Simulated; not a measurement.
# InP (honeycomb monolayer): a many-body input that goes wrong, and its mend

What is wrong with this input for InP (honeycomb monolayer)?

Program: an electronic-structure code. Level of theory: G0W0 on PBEsol, plane waves, PAW; PAW set soft_1. Results are calculated unless marked as measured.

**1. Starting point**

The cell holds 2 atoms: 1 In and 1 P. Its edges and angles: a = 4.172 Å, b = 4.172 Å, c = 24.200 Å, α = 90.0°, β = 90.0°, γ = 120.0°. Vacuum lies along c.

The structure was relaxed with PBEsol. The runs that relaxed it are not among those shown. The Coulomb interaction is cut off across the vacuum.

**2. First try**

File input.yaml:

```yaml
crystal:
  lattice:
    - [4.1722798442, 0.0, 0.0]
    - [-2.0861399221, 3.6133003367, 0.0]
    - [0.0, 0.0, 24.2]
  atoms:
    - { symbol: In, position: [0.3333333333, 0.6666666667, 0.4901038385] }
    - { symbol: P, position: [0.6666666667, 0.3333333333, 0.5098961615] }
  periodic: [true, true, false]
kpoints:
  mp_grid: { grid: [3, 3, 1] }
hamiltonian:
  xc: pbesol
  pseudopotentials: { kind: paw, paw: { folder: soft_1 }, xc_functional: pbe }
scf:
  occupations: { method: fixed }
  max_iter: 60
gw:
  n_empty_bands: 385
  ecut_chi: 60
  qp_bands: [v2, c2]
  qp_kpoints: band_edges
  screening: { model: contour_deformation }
total_charge: 2
```

The run is started by

```
$ dft run input.yaml --threads 8 --pin off --max-ram 17510MiB --backend cpu --events-out ev --progress --plain --runs-dir out
```

Numbers of over 12 decimals in the logs are rounded to 6 here.

Log:

```text
Engine: dft, aarch64-unknown-linux-gnu
Pseudopotentials: kind: paw
Pseudopotential: In, paw, valence charge 13, recommended cutoff 420 eV (normal), soft_1/In.paw
Pseudopotential: P, paw, valence charge 5, recommended cutoff 420 eV (normal), soft_1/P.paw
Functional definition: PBEsol
  exchange = pbesol_x
  correlation = pbesol_c
Crystal: 2 atoms, lattice volume = 364.832 Å³
Basis set: ecut = 420 eV, 7035 PW (Γ)
Bands: 12, of which v1, the nominal top of the filled ones, is band 8 counted from 1 (7 counted from 0)
Symmetry: 6 space group operations
Space group: P3m1 (ITA 156), of the structure as read, at distance tolerance 7.1e-5 Å
k-points: 3 of 9 (time reversal used)
Non-local potential: In, projectors of the file, l = 0: 2, l = 1: 2, l = 2: 2, l = 3: 1
Non-local potential: P, projectors of the file, l = 0: 2, l = 1: 2, l = 2: 1
PAW form: soft (Blöchl's): semilocal exchange-correlation on the pseudo side does not see the compensation charge
PAW frozen core: In, regenerated for the run's functional, and the local potential with it (the file was generated under x = pbe(κ = 0.804, μ = 0.219515), c = pbe(β = 0.066725))
PAW frozen core: P, regenerated for the run's functional, and the local potential with it (the file was generated under x = pbe(κ = 0.804, μ = 0.219515), c = pbe(β = 0.066725))
PAW one-centre angular grid: In, 590 points (default); XC on 64 Gauss nodes
PAW one-centre angular grid: P, 110 points (default); XC on 64 Gauss nodes
Initial density: superposition of atomic densities (neutral atoms scaled as one to the charged cell's electrons: chi_scale 0, normalization atom)
Initial wavefunctions: pseudopotential atomic-orbital guess
Functional: x = pbesol(κ = 0.804, μ = 0.123457), c = pbesol(β = 0.046)
SCF iter   1: F=—  HF=-6283.918374 eV  |F-HF|=—  |Δ(HF+E_count)|=         —  Δρ=7.39e-2  dr2=2.69e1  ethr=3.10e-3  ⟨swp⟩=16.3  Hψ=444  notcnv=0  defer=7
preconditioner: auto → none  [insulator: Δε(μ)=1.621 eV  Ē_g=10.039 eV  n_scr=12 (ndim 8)  ℏωp=4.8 eV  f_vac=0.767  ε∞_Penn≈1.2]
SCF iter   2: F=—  HF=-6270.994729 eV  |F-HF|=—  |Δ(HF+E_count)|=    1.29e1  Δρ=1.79e-2  dr2=2.30e0  ethr=3.10e-3  ⟨swp⟩=13.3  Hψ=313  notcnv=0  defer=6
SCF iter   3: F=—  HF=-6270.095596 eV  |F-HF|=—  |Δ(HF+E_count)|=   8.99e-1  Δρ=7.17e-3  dr2=4.93e-1  ethr=3.10e-3  ⟨swp⟩=10.0  Hψ=186  notcnv=0  defer=6
SCF iter   4: F=—  HF=-6269.935560 eV  |F-HF|=—  |Δ(HF+E_count)|=   1.60e-1  Δρ=2.85e-3  dr2=8.21e-2  ethr=3.08e-3  ⟨swp⟩=9.3  Hψ=136  notcnv=0  defer=6
SCF iter   5: F=—  HF=-6269.914059 eV  |F-HF|=—  |Δ(HF+E_count)|=   2.15e-2  Δρ=3.69e-3  dr2=4.81e-2  ethr=5.13e-4  ⟨swp⟩=8.3  Hψ=139  notcnv=0  defer=6
SCF iter   6: F=—  HF=-6269.919670 eV  |F-HF|=—  |Δ(HF+E_count)|=   5.61e-3  Δρ=2.49e-3  dr2=2.75e-2  ethr=3.00e-4  ⟨swp⟩=6.3  Hψ=87  notcnv=0  defer=6
SCF iter   7: F=—  HF=-6269.915650 eV  |F-HF|=—  |Δ(HF+E_count)|=   4.02e-3  Δρ=2.06e-3  dr2=1.76e-2  ethr=1.72e-4  ⟨swp⟩=2.7  Hψ=52  notcnv=0  defer=6
SCF iter   8: F=—  HF=-6269.912120 eV  |F-HF|=—  |Δ(HF+E_count)|=   3.53e-3  Δρ=1.41e-3  dr2=7.94e-3  ethr=1.10e-4  ⟨swp⟩=4.0  Hψ=65  notcnv=0  defer=6
SCF iter   9: F=—  HF=-6269.910752 eV  |F-HF|=—  |Δ(HF+E_count)|=   1.37e-3  Δρ=7.57e-4  dr2=2.22e-3  ethr=4.96e-5  ⟨swp⟩=4.3  Hψ=75  notcnv=0  defer=6
SCF iter  10: F=—  HF=-6269.911518 eV  |F-HF|=—  |Δ(HF+E_count)|=   7.66e-4  Δρ=3.00e-3  dr2=3.53e-2  ethr=1.39e-5  ⟨swp⟩=6.0  Hψ=87  notcnv=0  defer=6  recentre
[...]
SCF iter  51: F=—  HF=-6269.910758 eV  |F-HF|=—  |Δ(HF+E_count)|=   3.00e-6  Δρ=6.45e-4  dr2=1.63e-3  ethr=1.00e-5  ⟨swp⟩=1.0  Hψ=36  notcnv=0  defer=4
SCF iter  52: F=—  HF=-6269.910750 eV  |F-HF|=—  |Δ(HF+E_count)|=   8.25e-6  Δρ=6.40e-4  dr2=1.60e-3  ethr=1.00e-5  ⟨swp⟩=1.0  Hψ=36  notcnv=0  defer=4
SCF iter  53: F=—  HF=-6269.910765 eV  |F-HF|=—  |Δ(HF+E_count)|=   1.52e-5  Δρ=2.90e-3  dr2=3.28e-2  ethr=1.00e-5  ⟨swp⟩=1.0  Hψ=36  notcnv=0  defer=4  recentre
SCF iter  54: F=—  HF=-6269.910766 eV  |F-HF|=—  |Δ(HF+E_count)|=   5.92e-7  Δρ=2.90e-3  dr2=3.28e-2  ethr=1.00e-5  ⟨swp⟩=1.0  Hψ=36  notcnv=0  defer=4
SCF iter  55: F=—  HF=-6269.910751 eV  |F-HF|=—  |Δ(HF+E_count)|=   1.49e-5  Δρ=6.41e-4  dr2=1.61e-3  ethr=1.00e-5  ⟨swp⟩=1.0  Hψ=36  notcnv=0  defer=4
SCF iter  56: F=—  HF=-6269.910748 eV  |F-HF|=—  |Δ(HF+E_count)|=   2.66e-6  Δρ=2.90e-3  dr2=3.28e-2  ethr=1.00e-5  ⟨swp⟩=1.0  Hψ=36  notcnv=0  defer=4  recentre
SCF iter  57: F=—  HF=-6269.910751 eV  |F-HF|=—  |Δ(HF+E_count)|=   2.31e-6  Δρ=2.90e-3  dr2=3.28e-2  ethr=1.00e-5  ⟨swp⟩=1.0  Hψ=36  notcnv=0  defer=4
SCF iter  58: F=—  HF=-6269.910801 eV  |F-HF|=—  |Δ(HF+E_count)|=   5.00e-5  Δρ=6.69e-4  dr2=1.76e-3  ethr=1.00e-5  ⟨swp⟩=26.3  Hψ=791  notcnv=0
SCF iter  59: F=—  HF=-6269.910759 eV  |F-HF|=—  |Δ(HF+E_count)|=   4.19e-5  Δρ=6.46e-4  dr2=1.63e-3  ethr=1.00e-5  ⟨swp⟩=3.7  Hψ=229  notcnv=0
SCF iter  60: F=—  HF=-6269.910794 eV  |F-HF|=—  |Δ(HF+E_count)|=   3.50e-5  Δρ=2.90e-3  dr2=3.29e-2  ethr=1.00e-5  ⟨swp⟩=3.0  Hψ=196  notcnv=0  recentre
Error: did not converge after 60 iterations: dr2 = 3.29e-2 (threshold 1.00e-7), under the density mixer `msr1`, which `scf.mixing.algorithm: auto` chose by the deck's other keys (type `scf.mixing.algorithm: msr1` to keep it); at k-index 0, counted from 0 in this SCF's own list of k-points, the highest band that the last eigensolve's fill by count filled, 9.228555 eV, and the lowest that it left empty, 9.228555 eV, la [...]
```

Wall time 1.9 s (8 threads of Arm Neoverse V1, shared host); peak memory 0.39 GiB.

**What went wrong?**

Residual by cycle:

cycle, log10 residual and a bar from the least value:
```
        1        1.4 ##############################
        6       -1.6 #########
       12       -2.5 ##
       17       -1.5 #########
       22       -1.5 #########
       28       -2.8 
       33       -2.8 
       39       -2.8 
       44       -1.5 #########
       49       -1.5 #########
       55       -2.8 
       60       -1.5 #########
```

The run stopped without converging, so none of its numbers is a property of the system.

After 60 cycles the residual stands at 0.033, against 0.033 at cycle 31 and a least value of 0.0016. The cap of 60 cycles in the input ended the loop.

The program's message: “Error: did not converge after 60 iterations: dr2 = 3.29e-2 (threshold 1.00e-7), under the density mixer `msr1`, which `scf.mixing.algorithm: auto` chose by the deck's other keys (type `scf.mixing.algo …”

The fault: a charged cell. Adding or removing electrons leaves a partly filled band.

**3. A better input**

G0W0 replaces the xc potential by the self-energy, built once from these orbitals. Only a window of levels is corrected, while the sums run over the empty bands that the input names. This step takes PAW set soft_1 files.

Changes to input.yaml since step 2:

```diff
@@ -16,6 +16,5 @@
   occupations: { method: fixed }
-  max_iter: 60
 gw:
-  n_empty_bands: 385
-  ecut_chi: 60
+  n_empty_bands: 328
+  ecut_chi: 54.0
   qp_bands: [v2, c2]
@@ -23,2 +22 @@
   screening: { model: contour_deformation }
-total_charge: 2
```

Log:

```text
[...]
Crystal: 2 atoms, lattice volume = 364.832 Å³
Basis set: ecut = 420 eV, 7035 PW (Γ)
Bands: 13, of which v1, the nominal top of the filled ones, is band 9 counted from 1 (8 counted from 0)
Symmetry: 6 space group operations
[...]
k-points: 3 of 9 (time reversal used)
[...]
SCF iter   1: F=—  HF=-6265.354374 eV  |F-HF|=—  |Δ(HF+E_count)|=         —  Δρ=1.66e-2  dr2=2.48e0  ethr=3.10e-3  ⟨swp⟩=7.7  Hψ=281  notcnv=0  defer=6
[...]
SCF iter   9: F=-6264.655366 eV  HF=-6264.655366 eV  |F-HF|=2.22e-9  |Δ(HF+E_count)|=   1.33e-7  Δρ=1.17e-6  dr2=4.28e-9  ethr=5.56e-10  ⟨swp⟩=14.0  Hψ=274  notcnv=0
SCF 1 converged in 9 iterations: F = -6264.655366 eV  dr2 = 4.28e-9
[...]
NSCF: frozen V_eff on 3 k-points
G₀W₀ screening: q 1/3
[... further progress lines ...]
[...]
SCF converged after 9 iterations
Free energy (F): -6264.655366 eV
[...]
0     8     -5.3195   -17.2327     2.0658   -15.0051  0.6600    -5.4831    -5.4814  root
     0     9     -5.3195   -17.2327     2.0658   -15.0051  0.6600    -5.4831    -5.4814  root
     0    10     -4.0197    -9.1046    -3.8710   -13.4869  0.6728    -3.4876    -3.5084  root
     0    11     -1.5329    -3.3548    -2.6248    -6.0338  0.7226    -1.4786    -1.4788  root
     1     8     -6.4270   -16.3189     2.3113   -13.8174  0.6441    -6.6196    -6.6171  root
     1     9     -6.0425   -13.4662     2.0157   -11.1830  0.6335    -6.3159    -6.3099  root
     1    10     -2.7875    -7.9657    -3.8131   -12.1768  0.6660    -2.3773    -2.3895  root
     1    11     -1.9640    -5.8697    -3.6563    -9.7767  0.6704    -1.7058    -1.7134  root
     2     8     -8.1632   -14.9279     2.6725   -12.0603  0.5990    -8.3622    -8.3582  root ?
     2     9     -5.1593   -14.3920     1.8460   -12.3146  0.6436    -5.3944    -5.3905  root
     2    10     -3.0316    -6.2455    -3.5031   -10.0204  0.6775    -2.7544    -2.7599  root
     2    11      0.2355    -3.7150    -3.5609    -7.3489  0.6939     0.3087     0.3085  root
[key lines of the parts left out:]
Fermi energy:    -5.159297 eV
```

It took 19 s on 8 threads; peak memory 2.2 GiB.

This step gave:

| Quantity | Value |
| --- | --- |
| bands summed | 337 |
| plane waves in the screening matrix | 347 |
| q-points in the mesh | 9 |
| G0W0 gap on the mesh | 1.882 eV |
| k of the valence top | 0.3333, 0.3333, 0 |
| k of the conduction bottom | 0, 0, 0 |
| starting gap on the mesh | 1.140 eV |
| Z at the valence top | 0.6436 |
| Z at the conduction bottom | 0.6728 |
| least direct G0W0 gap on the computed points | 1.973 eV |

The gap on the mesh goes from 1.14 eV to 1.88 eV, a correction of +0.74 eV. Between the two edge states, bare exchange in place of the xc potential would open the gap by 6.46 eV, and correlation takes back 5.72 eV.

**4. Outcome**

| Property | Result |
| --- | --- |
| first try | not converged after 1.9 s |
| better run | G0W0 gap on the mesh 1.88 eV (3×3×1 mesh, 328 empty bands, screening to 54 eV, PAW set soft_1 files) |

What this shows: The second run differs in: empty bands, screening cutoff (eV), cell charge and iteration cap. Bands and cutoff are finite, so the gap is not at the basis limit. The miss can reach some tenths of an eV and take either sign; the mesh is an error of its own. The mesh in the plane is coarse for a sheet; gap and any exciton binding can still move on denser ones. The many-body steps are scalar-relativistic: spin-orbit coupling is not in them.

[Paths, hosts, dates, memory and timing lines, banners, echoed tables and standing remarks are left out of the program output.]

[Logs are printed without paths, hosts, clocks, repeated set-up lines and the standing remarks that a program may print on its own settings, such as how far it seeks lower states.]

[Runs of the session that timed out or met a known fault of the program may be left out.]

[Cells called generated may have been cut or substituted from an entry of the Crystallography Open Database or the Materials Project.]

[Hosts, paths, dates, database ids (printed as entryN), source tags and the programs' standing remarks are cut or masked in the printed files.]
